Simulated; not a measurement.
# Quasiparticle gap of WSi2N4/WSi2N4 (MoSi2N4 type bilayer), part 3 of 3

Aim: the quasiparticle gap of WSi2N4/WSi2N4 (MoSi2N4 type bilayer), starting from PBEsol.

PBEsol, then G0W0 on it, plane waves, PAW. Known limits of the many-body steps: finite bands, screening cutoff and k mesh; no spin-orbit coupling in G0W0.

So far. Step 3 (Bands along the symmetry lines): Over mesh and path the gap is 1.876 eV, from k = Γ to k = (0.500, 0.000, 0.000). The least direct gap found is 2.442 eV, at k = (0.333, 0.333, 0.000). On the 9×9×1 mesh alone the same run gives 2.000 eV, so that mesh misses an edge of PBEsol: 2.000 − 1.876 = +0.124 eV. The program's warnings for this run: xc potential rough in thin density.

## (5) Spin-orbit coupling

This run has two-component orbitals with spin-orbit coupling.

This step: DFT, PBEsol with spin-orbit coupling, plane waves, PAW; PAW set soft_1.

Contents of input.yaml:

```yaml
crystal:
  lattice:
    - [2.8825925047, 0.0, 0.0]
    - [-1.4412962523, 2.4963983378, 0.0]
    - [0.0, 0.0, 56.9]
  atoms:
    - { symbol: W, position: [0.0, 0.0, 0.4133203399] }
    - { symbol: "N", position: [0.3333333333, 0.6666666667, 0.4351404233] }
    - { symbol: "N", position: [0.3333333333, 0.6666666667, 0.3914787522] }
    - { symbol: Si, position: [0.3333333333, 0.6666666667, 0.4656037339] }
    - { symbol: Si, position: [0.3333333333, 0.6666666667, 0.3609861213] }
    - { symbol: "N", position: [0.6666666667, 0.3333333333, 0.4744589381] }
    - { symbol: "N", position: [0.6666666667, 0.3333333333, 0.352058323] }
    - { symbol: W, position: [0.6666666667, 0.3333333333, 0.5866796601] }
    - { symbol: "N", position: [0.3333333333, 0.6666666667, 0.6085212478] }
    - { symbol: "N", position: [0.3333333333, 0.6666666667, 0.5648595767] }
    - { symbol: Si, position: [0.3333333333, 0.6666666667, 0.6390138787] }
    - { symbol: Si, position: [0.3333333333, 0.6666666667, 0.5343962661] }
    - { symbol: "N", position: [0.0, 0.0, 0.647941677] }
    - { symbol: "N", position: [0.0, 0.0, 0.5255410619] }
  periodic: [true, true, false]
kpoints:
  mp_grid: { grid: [9, 9, 1] }
  band_path:
    path: [[0.0, 0.0, 0.0], [0.5, 0.0, 0.0], [0.3333333333, 0.3333333333, 0.0]]
    npoints: 1
hamiltonian:
  xc: pbesol
  pseudopotentials: { kind: paw_fr, paw: { folder: soft_1 }, xc_functional: pbe }
scf:
  occupations: { method: fixed }
  n_extra_bands: 16
magnetization:
  noncollinear: true
  spin_orbit: true
output:
  eigenvalues: true
  forces: true
  stress: true
```

The run is started by

```sh
$ dft run input.yaml --threads 3 --pin off --max-ram 92160MiB --backend cuda --events-out ev --progress --plain --runs-dir out --devices 1 --max-vram 13GiB
```

Numbers of over 12 decimals in the logs are rounded to 6 here.

Output:

```text
[...]
GPUs: using 1 of 1 available (devices: 1).
[...]
non-collinear run that drives no moment, with spin-orbit: no starting moment large enough to seed its density (crystal.atoms[].spin), no starting occupations that ask for one, no magnetisation constraint and no magnetic field, so the semilocal B_xc is pinned to zero
[...]
GPU FFT provider: cuFFT
GPU libraries: cuBLAS 13.8.2, cuFFT 12.4.0, cuSOLVER 12.3.4
Crystal: 14 atoms, lattice volume = 409.458 Å³
Basis set: ecut = 420 eV, 7991 PW (Γ), exchange–correlation on 40×40×768 points (8 copies of the dense FFT grid, shifted against one another)
Bands: 100, of which v1, the nominal top of the filled ones, is band 84 counted from 1 (83 counted from 0)
Symmetry: 12 space group operations + 12 with time reversal
[...]
k-points: 12 of 81
Projection manifold: j_resolved (fully-relativistic pseudo-atomic orbitals)
[...]
GPU buffer pool allocated for 153600 grid points (all kernels)
[...]
SCF iter   1: F=—  HF=-26106.417859 eV  |F-HF|=—  |Δ(HF+E_count)|=         —  Δρ=1.03e-1  dr2=4.77e1  dr2_m=0.00e0 (ungated)  ethr=3.10e-3  |M|=0.00e0 ∫|m|=0.00e0 μB  |m|>n=0.0e0 m-floor=0.0e0 τ_xc=0.0e0  β_m=0.30  ⟨swp⟩=8.3  Hψ=4491  notcnv=0  defer=142
[...]
spin=Noncollinear: Resta preconditioning applied to the charge; magnetization (m_x, m_y, m_z) channels mix plain (no charge-response kernel on spin).
[...]
Internal energy: -26092.372580 eV  (E = F + TS)
E sigma→0 (E₀):  -26092.372580 eV
Fermi energy:    -5.118237 eV
[...]
--- Forces (eV/Å), atoms counted from 1 ---
  atom   1  W     -0.00000000     0.00000000    -0.03238379
  atom   2  N      0.00000000    -0.00000000     0.00514441
  atom   3  N      0.00000000    -0.00000000    -0.01892484
  atom   4  Si     0.00000000    -0.00000000    -0.00295230
  atom   5  Si     0.00000000    -0.00000000    -0.08351434
  atom   6  N      0.00000000     0.00000000     0.00501833
  atom   7  N      0.00000000     0.00000000    -0.03826187
  atom   8  W      0.00000000    -0.00000000     0.03238379
  atom   9  N     -0.00000000     0.00000000     0.01892484
  atom  10  N     -0.00000000     0.00000000    -0.00514441
  atom  11  Si    -0.00000000     0.00000000     0.08351434
  atom  12  Si    -0.00000000     0.00000000     0.00295230
  atom  13  N      0.00000000    -0.00000000     0.03826187
  atom  14  N     -0.00000000    -0.00000000    -0.00501833
  max |Σ_I F_I| component: 6.48e-17 eV/Å
--- 2D stress c σ (N/m, compression-positive) ---
        7.150138      -0.000000       0.000000
       -0.000000       7.150138       0.000000
        0.000000       0.000000       0.000000
  P = ½ c Tr σ = 7.1501 N/m
--- Band table (eV; the first three rows and the last of 12) ---
  k-point 0: bands = [... 80 lower, -5.2142, -5.2142, -5.1182, -5.1182, -2.4023, -2.4023, -2.4014, -2.4014, ... 12 higher]
  k-point 1: bands = [... 80 lower, -5.4863, -5.4863, -5.4484, -5.4484, -2.5451, -2.5451, -2.4796, -2.4796, ... 12 higher]
  k-point 2: bands = [... 80 lower, -6.2911, -6.2911, -6.2752, -6.2752, -2.3875, -2.3875, -2.3391, -2.3391, ... 12 higher]
  k-point 11: bands = [... 80 lower, -5.7225, -5.7225, -5.3245, -5.3245, -3.1024, -3.1024, -3.0945, -3.0945, ... 12 higher]
  ° read free of the cell's end (the report's vacuum.weakly_bound_levels)
[key lines of the parts left out:]
SCF converged after 12 iterations
Magnetization: |M| = 0.0000 μB,  M = (+0.0000, +0.0000, +0.0000) μB
Free energy (F): -26092.372580 eV
```

Run time: 12 s. Hardware: 1 × NVIDIA H100 80GB HBM3 (shared by 6 runs) with 3 threads of AMD EPYC 7R13 (Zen 3), shared host; peak memory 1.1 GiB.

This step gave:

| Item | Value |
| --- | --- |
| gap | 1.872 eV |
| valence top at | Γ |
| conduction bottom at | M |
| least direct gap | 2.222 eV |
| cell height | 56.90 Å |
| thickness between outer atoms | 16.84 Å |
| ionisation potential (top face) | 5.118 eV |
| electron affinity (top face) | 3.246 eV |

Over mesh and listed points the gap is 1.872 eV, from k = Γ to k = (0.500, 0.000, 0.000). The least direct gap found is 2.222 eV, at k = (0.333, 0.333, 0.000). On the 9×9×1 mesh alone the same run gives 1.995 eV, so that mesh misses an edge of PBEsol+SOC: 1.995 − 1.872 = +0.123 eV. PBEsol+SOC against PBEsol: 1.872 − 1.876 = −0.004 eV, with the same mesh, set of files (read in its fully relativistic form for the spin-orbit run) and cutoff, and both edges at the same k points. The spin-orbit run sees mesh and listed points alone, so its gap is an upper bound: the coupling can move an edge off these points, and the change over the zone, its sign included where it is small, is not known.

## (6) The runs together

Each gap is the least one over the points named; times are wall times on shared hosts, not benchmarks. A G0W0 time includes the run's own self-consistent start. Runs with listed points see these and the mesh alone, so an edge that moves elsewhere is missed. Rows marked * are further runs, not shown as steps, whose inputs differ from the G0W0 step on the same start in the columns given; solver thresholds can differ too.

| level | mesh | files, cutoff | bands summed, screening | points | gap (eV) | valence top | conduction bottom | least direct gap (eV) | time |
| --- | --- | --- | --- | --- | --- | --- | --- | --- | --- |
| PBEsol | 9×9×1 | soft_1 PAW, 420 eV | - | mesh and path | 1.876 | Γ | (0.500, 0.000, 0.000) | 2.442 | 11 s |
| PBEsol+SOC | 9×9×1 | soft_1 PAW, 420 eV | - | mesh and listed points | 1.872 | Γ | (0.500, 0.000, 0.000) | 2.222 | 12 s |
| G0W0@PBEsol* | 9×9×1 | soft_1 PAW, 420 eV | 286, 41 eV | 9 of 12 irreducible mesh points | 2.708 | Γ | (0.000, 0.444, 0.000) | 3.262 | 93 s |
| G0W0@PBEsol | 9×9×1 | soft_1 PAW, 420 eV | 645, 75 eV | 9 of 12 irreducible mesh points | 2.811 | Γ | (0.000, 0.444, 0.000) | 3.246 | 1.8 min |

## (7) Summary of results

* PBEsol gap over mesh and path: 1.876 eV, from k = Γ to k = (0.500, 0.000, 0.000)
* G0W0@PBEsol gap over 9 of 12 irreducible mesh points: 2.811 eV, from k = Γ to k = (0.000, 0.444, 0.000)
* PBEsol+SOC gap over mesh and listed points: 1.872 eV
* GW settings: 9×9×1 mesh, 603 empty bands, screening to 75 eV, PAW set soft_1 files
* known limits: finite bands, screening cutoff and k mesh; no spin-orbit coupling in G0W0

**Reading.** Over 9 of 12 irreducible mesh points the G0W0 gap is 2.811 eV, from k = Γ to k = (0.000, 0.444, 0.000). The PBEsol gap of this run on the mesh is 2.000 eV. The two states that bound the G0W0 gap lie that far apart at the start, so the correction of the gap is 2.811 − 2.000 = +0.811 eV. The valence state moves by −5.075 − (−5.118) = +0.043 eV and the conduction state by −2.264 − (−3.117) = +0.853 eV, on the run's own scale; with 286 bands the edge states move by +0.374 and +1.081 eV, so the split between the edges depends on the bands and cutoff. Over mesh and path, PBEsol puts the conduction bottom at k = (0.500, 0.000, 0.000), where no G0W0 correction was computed. The G0W0 gap over the whole zone is therefore not known from this run; at its settings it can only be equal to or under the 2.811 eV found, and no correction is carried over from another point. For the start itself the gap is 1.876 eV over mesh and path and 2.000 eV on the mesh of the G0W0 run. From 286 bands and 41 eV to 645 bands and 75 eV the gap moves by 2.811 − 2.708 = +0.103 eV; bands and screening cutoff rise together, so their parts are not told apart. Two runs can't test a law of convergence, so the limit is not known. PBEsol+SOC against PBEsol: 1.872 − 1.876 = −0.004 eV, with the same mesh, set of files (read in its fully relativistic form for the spin-orbit run) and cutoff, and both edges at the same k points. The spin-orbit run sees mesh and listed points alone, so its gap is an upper bound: the coupling can move an edge off these points, and the change over the zone, its sign included where it is small, is not known. What spin-orbit coupling does to the G0W0 levels was not computed, so no sum with the G0W0 gap is formed. The G0W0 runs are scalar-relativistic. No pair of G0W0 runs that differ in the mesh alone is shown (9×9×1 is a supercell whose nearest images lie 26 Å apart), so the error from the mesh is not known here. G0W0 is shown with one set of atomic data (soft_1 PAW), so the error from the files is not known here.

[Paths, hosts, dates, memory and timing lines, banners, echoed tables and standing remarks are left out of the program output.]

[Logs are printed without paths, hosts, clocks, repeated set-up lines and the standing remarks that a program may print on its own settings, such as how far it seeks lower states.]

[Runs of the session that timed out or met a known fault of the program may be left out.]

[Cells called generated may have been cut or substituted from an entry of the Crystallography Open Database or the Materials Project.]

[Hosts, paths, dates, database ids (printed as entryN), source tags and the programs' standing remarks are cut or masked in the printed files.]
